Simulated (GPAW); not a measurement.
**WO2 (2H monolayer): G0W0 on several meshes in GPAW**

Aim: the GW shift of WO2 (2H monolayer) against the k mesh.

Calculated with GPAW 26.7.0; LDA and many-body steps on it, plane waves.

**1. The structure**

The cell holds 3 atoms: 1 W and 2 O. Its edges and angles: a = 2.782 Å, b = 2.782 Å, c = 13.900 Å, α = 90.0°, β = 90.0°, γ = 120.0°. Vacuum lies along c.

As a file:

```
W O
1.0
     2.78247    0.00000    0.00000
    -1.39123    2.40969    0.00000
     0.00000    0.00000   13.90000
W O
1 2
Direct
  0.33333 0.66667 0.50000
  0.66667 0.33333 0.58725
  0.66667 0.33333 0.41275
```

The structure was relaxed with LDA. The runs that relaxed it are not among those shown. Spin-orbit coupling is left out unless a step names it.

**2. Empty states on the mesh, 9×9×1 mesh, 161 bands**

This step: GPAW 26.7.0; DFT, LDA, plane waves, PAW.

The sums over transitions need many empty states on a uniform mesh; this step solves for them.

File run.py:

```python
import json
import numpy as np
from gpaw.mpi import world
from gpaw import GPAW

calc = GPAW('gs.gpw').fixed_density(kpts={'size': (9, 9, 1), 'gamma': True},
    nbands=187,
    convergence={'bands': 161},
    txt='nscf.txt')
calc.write('full.gpw', mode='all')
res = {}
kpts = calc.get_ibz_k_points()
res['kpts'] = kpts
res['eigenvalues'] = [calc.get_eigenvalues(kpt=k) for k in range(len(kpts))]
res['n_electrons'] = calc.get_number_of_electrons()

if world.rank == 0:
    with open('result.json', 'w') as f:
        json.dump(res, f, default=lambda x: x.tolist())
```

Command:

```bash
> mpirun -n 8 gpaw python run.py
```

Numbers of over 12 decimals in the logs are rounded to 6 here.

The log of the run:

```text
Diagonalizing LCAO Hamiltonian
Converting LCAO to pw mode
convergence criteria:
- Maximum integral of absolute [eigenst]ate change: 4e-08 eV^2 / valence electron
maximum number of iterations: 100

SCF iterations
|iter     |     time |      energy | eigst |  dens |
|iter:   1|  |             | +4.40 |       |
|iter:   2|  |             | +3.17 |       |
|iter:   3|  |             | +2.03 |       |
[...]
|iter:  14|  |             | -6.43 |       |
|iter:  15|  |             | -7.03 |       |
|iter:  16|  |             | -7.40c|       |
SCF steps: 16
  __  _  _
 | _ |_)|_||  |
 |__||  | ||/\| - 26.7.0

Input parameters:
  mode=PW(ecut=600.0),
  convergence={'bands': 161},
  gpts=array([16, 16, 80]),
  kpts=MonkhorstPack(size=(9, 9, 1), gamma=True),
  maxiter=100,
  nbands=187,
  occupations=Occupations(name='fermi-dirac', width=0.001, fixmagmom=False),
  parallel={},
  xc=XC(name='LDA')
# Writing to full.gpw (mode='all')
  [... matrices ...]

timing:  # [seconds]
  Total: 0.115  # ━━━━━━━━━━━━━━━━━━━━━━━━━━━━━━━━━━━━━━━━━━━━━━━━━━━━━━━━━━━
```

The job ended after 34 s (8 MPI ranks of Arm Neoverse V1, shared host; peak memory 1.5 GiB).

Numbers from this step:

- gap: 1.448 eV
- k of the valence top: 0, 0, 0
- k of the conduction bottom: 0.3333, 0.3333, 0
- least direct gap: 2.034 eV
- k points computed: 12
- lowest point of the top converged band, above the valence top: 75.8745 eV

On this mesh the gap is 1.448 eV.

**3. 9×9×1**

G0W0 replaces the xc potential by the self-energy, built once from these orbitals. Only a window of levels is corrected, while the sums run over the empty bands that the input names.

This step: G0W0 on LDA, plane waves, PAW.

File run.py:

```python
import json
import numpy as np
from gpaw.mpi import world
from gpaw.response.g0w0 import G0W0

gw = G0W0('full.gpw',
    filename='gw',
    kpts=[0, 6],
    bands=(11, 15),
    ecut=48,
    nbands=70,
    truncation='2D',
    integrate_gamma='sphere',
    q0_correction=True,
    frequencies={'type': 'nonlinear', 'domega0': 0.15, 'omega2': 15.0},
    eta=0.1,
    nblocksmax=True)
gw.calculate()
res = {mode: {k: v for k, v in r.items() if k != 'sigma_eskwn'}
       for mode, r in gw.all_results.items()}

if world.rank == 0:
    with open('result.json', 'w') as f:
        json.dump(res, f, default=lambda x: x.tolist())
```

Command:

```bash
> mpirun -n 8 gpaw python run.py
```

The log of the run:

```text
Using integrator: PointIntegrator
NonLinearFrequencyDescriptor(from 0.000 to 121.535 eV, 187 points)
Nonperiodic BCs:  [False False  True]
Using integrator: PointIntegrator
NonLinearFrequencyDescriptor(from 0.000 to 121.535 eV, 187 points)
Nonperiodic BCs:  [False False  True]
Applying analytical 2D correction to W:
    Evaluating Gamma point contribution to W on a 21x21x1 grid
  ___  _ _ _
 |   || | | |
 | | || | | |
 |__ ||_____|
 |___|

BZ k-points: Symmetries present (total): 12

  [... matrices ...]
81 k-points: 9 x 9 x 1 Monkhorst-Pack grid
12 k-points in the irreducible part of the Brillouin zone
       k-points in crystal coordinates                weights
   0:     0.00000000    0.00000000    0.00000000          1/81
   1:     0.11111111    0.00000000    0.00000000          6/81
   2:     0.22222222   -0.11111111    0.00000000          6/81
   3:     0.22222222    0.00000000    0.00000000          6/81
   4:     0.33333333   -0.11111111    0.00000000         12/81
   5:     0.33333333    0.00000000    0.00000000          6/81
   6:     0.33333333    0.33333333    0.00000000          2/81
   7:     0.44444444   -0.22222222    0.00000000          6/81
   8:     0.44444444   -0.11111111    0.00000000         12/81
   9:     0.44444444    0.00000000    0.00000000          6/81
          ...
  11:     0.44444444    0.44444444    0.00000000          6/81

Distributing spins, k-points and bands (1 x 2 x 4) over 1 process
Number of blocks: 8

Quasi particle states:
k-points (IBZ indices): [0, 6]
Band range: (11, 15)
  [... matrices ...]
Computational parameters:
Plane wave cut-off: 48 eV
Number of bands: 70
Coulomb cutoff: 2D
Broadening: 0.1 eV

fxc modes: GW
Kernel: RPA
Using full-frequency real axis integration
Summing all q:

Calculating screened Coulomb potential
2D Coulomb truncation
NonLinearFrequencyDescriptor(from 0.000 to 121.535 eV, 187 points)
Removing empty qpoint cache files...

Calculating chi0 body with:
    Ground state adapter containing:
    Number of spins: 1
    Number of kpoints: 81
    Number of irreducible kpoints: 12
    Number of completely occupied states: 13
    Number of partially occupied states: 13
    Occupied states memory: 4.0625 M / cpu

    Linear response parametrization:
    q_c: [0.0, 0.0, 0.0]
    Number of frequency points: 187
    Planewave cutoff: 48.0
    Number of bands: 70
    Number of planewaves: 81
    Broadening (eta): 0.1
    comm.size: 8
    kncomm.size: 1
    blockcomm.size: 8

    Memory estimate of potentially large arrays:
        chi0_wGG: 2.340139 M / cpu
Integrating chi0 body.

Symmetries of q_c:
    Direct symmetries (Uq -> q): 12
    Indirect symmetries (TUq -> q): 12
In total 24 allowed symmetries.

  [... matrices ...]
12 groups of equivalent kpoints. 85.185185% reduction.

Integral kind: spectral function
Integrating chi0 head and wings.

Symmetries of q_c:
    Direct symmetries (Uq -> q): 12
    Indirect symmetries (TUq -> q): 12
In total 24 allowed symmetries.

  [... matrices ...]
12 groups of equivalent kpoints. 85.185185% reduction.

Integral kind: spectral function wings

Calculating chi0 body with:
    Ground state adapter containing:
    Number of spins: 1
    Number of kpoints: 81
    Number of irreducible kpoints: 12
    Number of completely occupied states: 13
    Number of partially occupied states: 13
    Occupied states memory: 4.0625 M / cpu

[... the further q-points ...]

Results:
f:      Occupation numbers
eps:     KS-eigenvalues [eV]
vxc:     KS vxc [eV]
exx:     Exact exchange [eV]
sigma:   Self-energies [eV]
dsigma:  Self-energy derivatives
Z:       Renormalization factors
qp:      QP-energies [eV]

k-point 0 (0): (0.000, 0.000, 0.000)                GW
band       f     eps     vxc     exx   sigma  dsigma       Z      qp
                                                                   GW
  11   1.000  -4.824 -19.775 -25.026   4.817  -0.384   0.722  -5.137
  12   1.000  -1.060 -20.611 -21.740   1.524  -0.293   0.773  -0.754
  13   0.000   0.973 -22.994 -18.372  -2.112  -0.310   0.763   2.889
  14   0.000   0.974 -22.994 -18.372  -2.112  -0.310   0.763   2.889

k-point 1 (6): (0.333, 0.333, 0.000)                GW
band       f     eps     vxc     exx   sigma  dsigma       Z      qp
                                                                   GW
  11   1.000  -5.108 -21.233 -26.782   5.111  -0.414   0.707  -5.417
  12   1.000  -2.764 -20.795 -22.028   1.688  -0.294   0.773  -2.412
  13   0.000   0.388 -22.168 -17.524  -2.236  -0.289   0.776   2.255
  14   0.000   3.727 -24.603 -17.333  -4.429  -0.393   0.718   5.767
```

Elapsed: 48 s, on 8 MPI ranks; peak memory 2.9 GiB.

This step gave:

```yaml
g0w0_gap_on_the_points_computed: 3.009 eV
least_direct_g0w0_gap_on_the_computed_points: 3.643 eV
z_at_the_valence_top: 0.7733
z_at_the_conduction_bottom: 0.7758
starting_gap_on_the_mesh: 1.448 eV
k_of_the_valence_top: 0, 0, 0
k_of_the_conduction_bottom: 0.3333, 0.3333, 0
```

The gap on the mesh goes from 1.45 eV to 3.01 eV, a correction of +1.56 eV.

**4. Empty states on the mesh, 6×6×1 mesh, 80 bands**

This step: DFT, LDA, plane waves, PAW.

File run.py:

```python
import json
import numpy as np
from gpaw.mpi import world
from gpaw import GPAW

calc = GPAW('gs.gpw').fixed_density(kpts={'size': (6, 6, 1), 'gamma': True},
    nbands=93,
    convergence={'bands': 80},
    txt='nscf.txt')
calc.write('full.gpw', mode='all')
res = {}
kpts = calc.get_ibz_k_points()
res['kpts'] = kpts
res['eigenvalues'] = [calc.get_eigenvalues(kpt=k) for k in range(len(kpts))]
res['n_electrons'] = calc.get_number_of_electrons()

if world.rank == 0:
    with open('result.json', 'w') as f:
        json.dump(res, f, default=lambda x: x.tolist())
```

Command:

```bash
> mpirun -n 8 gpaw python run.py
```

The log of the run:

```text
Diagonalizing LCAO Hamiltonian
Converting LCAO to pw mode
convergence criteria:
- Maximum integral of absolute [eigenst]ate change: 4e-08 eV^2 / valence electron
maximum number of iterations: 100

SCF iterations
|iter     |     time |      energy | eigst |  dens |
|iter:   1|  |             | +3.95 |       |
|iter:   2|  |             | +2.66 |       |
|iter:   3|  |             | +1.54 |       |
[...]
|iter:  11|  |             | -6.13 |       |
|iter:  12|  |             | -6.97 |       |
|iter:  13|  |             | -7.69c|       |
SCF steps: 13
  __  _  _
 | _ |_)|_||  |
 |__||  | ||/\| - 26.7.0

Input parameters:
  mode=PW(ecut=600.0),
  convergence={'bands': 80},
  gpts=array([16, 16, 80]),
  kpts=MonkhorstPack(size=(6, 6, 1), gamma=True),
  maxiter=100,
  nbands=93,
  occupations=Occupations(name='fermi-dirac', width=0.001, fixmagmom=False),
  parallel={},
  xc=XC(name='LDA')
# Writing to full.gpw (mode='all')
  [... matrices ...]

timing:  # [seconds]
  Total: 0.080  # ━━━━━━━━━━━━━━━━━━━━━━━━━━━━━━━━━━━━━━━━━━━━━━━━━━━━━━━━━━━
```

Run time: 9.8 s. Hardware: 8 MPI ranks; peak memory 1.4 GiB; 77 s of CPU time.

Numbers from this step:

| Property | Result |
| --- | --- |
| gap | 1.448 eV |
| k of the valence top | 0, 0, 0 |
| k of the conduction bottom | 0.3333, 0.3333, 0 |
| least direct gap | 2.034 eV |
| k points computed | 7 |
| lowest point of the top converged band, above the valence top | 42.98 eV |

On this mesh the gap is 1.448 eV.

**5. 6×6×1**

This step: G0W0 on LDA, plane waves, PAW.

File run.py:

```python
import json
import numpy as np
from gpaw.mpi import world
from gpaw.response.g0w0 import G0W0

gw = G0W0('full.gpw',
    filename='gw',
    kpts=[0, 4],
    bands=(11, 15),
    ecut=48,
    nbands=70,
    truncation='2D',
    integrate_gamma='sphere',
    q0_correction=True,
    frequencies={'type': 'nonlinear', 'domega0': 0.15, 'omega2': 15.0},
    eta=0.1,
    nblocksmax=True)
gw.calculate()
res = {mode: {k: v for k, v in r.items() if k != 'sigma_eskwn'}
       for mode, r in gw.all_results.items()}

if world.rank == 0:
    with open('result.json', 'w') as f:
        json.dump(res, f, default=lambda x: x.tolist())
```

Command:

```bash
> mpirun -n 8 gpaw python run.py
```

The log of the run:

```text
Using integrator: PointIntegrator
NonLinearFrequencyDescriptor(from 0.000 to 121.535 eV, 187 points)
Nonperiodic BCs:  [False False  True]
Using integrator: PointIntegrator
NonLinearFrequencyDescriptor(from 0.000 to 121.535 eV, 187 points)
Nonperiodic BCs:  [False False  True]
Applying analytical 2D correction to W:
    Evaluating Gamma point contribution to W on a 31x31x1 grid
  ___  _ _ _
 |   || | | |
 | | || | | |
 |__ ||_____|
 |___|

BZ k-points: Symmetries present (total): 12

  [... matrices ...]
36 k-points: 6 x 6 x 1 Monkhorst-Pack grid + [1/12,1/12,0.000000]
7 k-points in the irreducible part of the Brillouin zone
       k-points in crystal coordinates                weights
   0:     0.00000000    0.00000000    0.00000000          1/36
   1:     0.16666667    0.00000000    0.00000000          6/36
   2:     0.33333333   -0.16666667    0.00000000          6/36
   3:     0.33333333    0.00000000    0.00000000          6/36
   4:     0.33333333    0.33333333    0.00000000          2/36
   5:     0.50000000    0.33333333    0.00000000         12/36
   6:     0.50000000    0.50000000    0.00000000          3/36

Distributing spins, k-points and bands (1 x 2 x 4) over 1 process
Number of blocks: 8

Quasi particle states:
k-points (IBZ indices): [0, 4]
Band range: (11, 15)
  [... matrices ...]
Computational parameters:
Plane wave cut-off: 48 eV
Number of bands: 70
Coulomb cutoff: 2D
Broadening: 0.1 eV

fxc modes: GW
Kernel: RPA
Using full-frequency real axis integration
Summing all q:

Calculating screened Coulomb potential
2D Coulomb truncation
NonLinearFrequencyDescriptor(from 0.000 to 121.535 eV, 187 points)
Removing empty qpoint cache files...

Calculating chi0 body with:
    Ground state adapter containing:
    Number of spins: 1
    Number of kpoints: 36
[...]
q_c: [1.3877787807814457e-17, 1.3877787807814457e-17, 0.0]
    Number of frequency points: 187
    Planewave cutoff: 48.0
    Number of bands: 70
    Number of planewaves: 81
    Broadening (eta): 0.1
    comm.size: 8
    kncomm.size: 1
    blockcomm.size: 8

    Memory estimate of potentially large arrays:
        chi0_wGG: 2.340139 M / cpu
Integrating chi0 body.

Symmetries of q_c:
    Direct symmetries (Uq -> q): 12
    Indirect symmetries (TUq -> q): 12
In total 24 allowed symmetries.

  [... matrices ...]
7 groups of equivalent kpoints. 80.555556% reduction.

Integral kind: spectral function
Integrating chi0 head and wings.

Symmetries of q_c:
    Direct symmetries (Uq -> q): 12
    Indirect symmetries (TUq -> q): 12
In total 24 allowed symmetries.

  [... matrices ...]
7 groups of equivalent kpoints. 80.555556% reduction.

Integral kind: spectral function wings

Calculating chi0 body with:
    Ground state adapter containing:
    Number of spins: 1
    Number of kpoints: 36
    Number of irreducible kpoints: 7
    Number of completely occupied states: 13
    Number of partially occupied states: 13
[... the further q-points ...]

Results:
f:      Occupation numbers
eps:     KS-eigenvalues [eV]
vxc:     KS vxc [eV]
exx:     Exact exchange [eV]
sigma:   Self-energies [eV]
dsigma:  Self-energy derivatives
Z:       Renormalization factors
qp:      QP-energies [eV]

k-point 0 (0): (0.000, 0.000, 0.000)                GW
band       f     eps     vxc     exx   sigma  dsigma       Z      qp
                                                                   GW
  11   1.000  -4.824 -19.775 -25.028   4.727  -0.397   0.716  -5.200
  12   1.000  -1.060 -20.611 -21.780   1.486  -0.296   0.771  -0.815
  13   0.000   0.973 -22.994 -18.349  -2.023  -0.299   0.770   2.992
[...]
k-point 1 (4): (0.333, 0.333, 0.000)                GW
band       f     eps     vxc     exx   sigma  dsigma       Z      qp
                                                                   GW
[...]
13   0.000   0.388 -22.168 -17.479  -2.192  -0.284   0.779   2.333
  14   0.000   3.727 -24.603 -17.334  -4.292  -0.410   0.709   5.837
```

The job ended after 16 s (8 MPI ranks; peak memory 2.2 GiB; 2.1 min of CPU time).

Numbers from this step:

```
G0W0 gap on the points computed              : 3.148 eV
least direct G0W0 gap on the computed points : 3.807 eV
Z at the valence top                         : 0.7714
Z at the conduction bottom                   : 0.7787
starting gap on the mesh                     : 1.448 eV
k of the valence top                         : 0, 0, 0
k of the conduction bottom                   : 0.3333, 0.3333, 0
```

Against G0W0 in GPAW (9×9×1 mesh, 70 bands, screening to 48 eV, full frequency, Hilbert transform), the gap moves by +0.139 eV.

**6. The runs together**

Times are wall times on 8 MPI ranks of Arm Neoverse V1, shared host, good to a factor of about two.

```tsv
run	mesh	bands	screening cutoff (eV)	DFT gap (eV)	gap on the mesh (eV)	direct (eV)	time
9×9×1	9×9×1	70	48	1.448	3.009	3.643	48 s
6×6×1	6×6×1	70	48	1.448	3.148	3.807	16 s
```

**7. What came out**

| Property | Result |
| --- | --- |
| 9×9×1 | 3.009 eV |
| 6×6×1 | 3.148 eV |
| known limits | not at the basis limit; no spin-orbit coupling |

In words: 6×6×1: +0.139 eV against 9×9×1. Bands and cutoff are finite, so the gap is not at the basis limit. The miss can reach some tenths of an eV and take either sign; the mesh is an error of its own. These stock PAW sets were not made for GW; the filled d or f shell of W lies in the frozen core, which bears on start and correction. In the G0W0 runs levels were corrected at 2 k points alone, so a gap called «on the mesh» is the least over those, and an edge elsewhere would be missed. The many-body steps are scalar-relativistic: spin-orbit coupling is not in them.

[Paths, hosts, dates, memory and timing lines, banners, echoed tables and standing remarks are left out of the program output.]

[Logs are printed without paths, hosts, clocks, repeated set-up lines and the standing remarks that a program may print on its own settings, such as how far it seeks lower states.]

[Runs of the session that timed out or met a known fault of the program may be left out.]

[Hosts, paths, dates, database ids (printed as entryN), source tags and the programs' standing remarks are cut or masked in the printed files.]
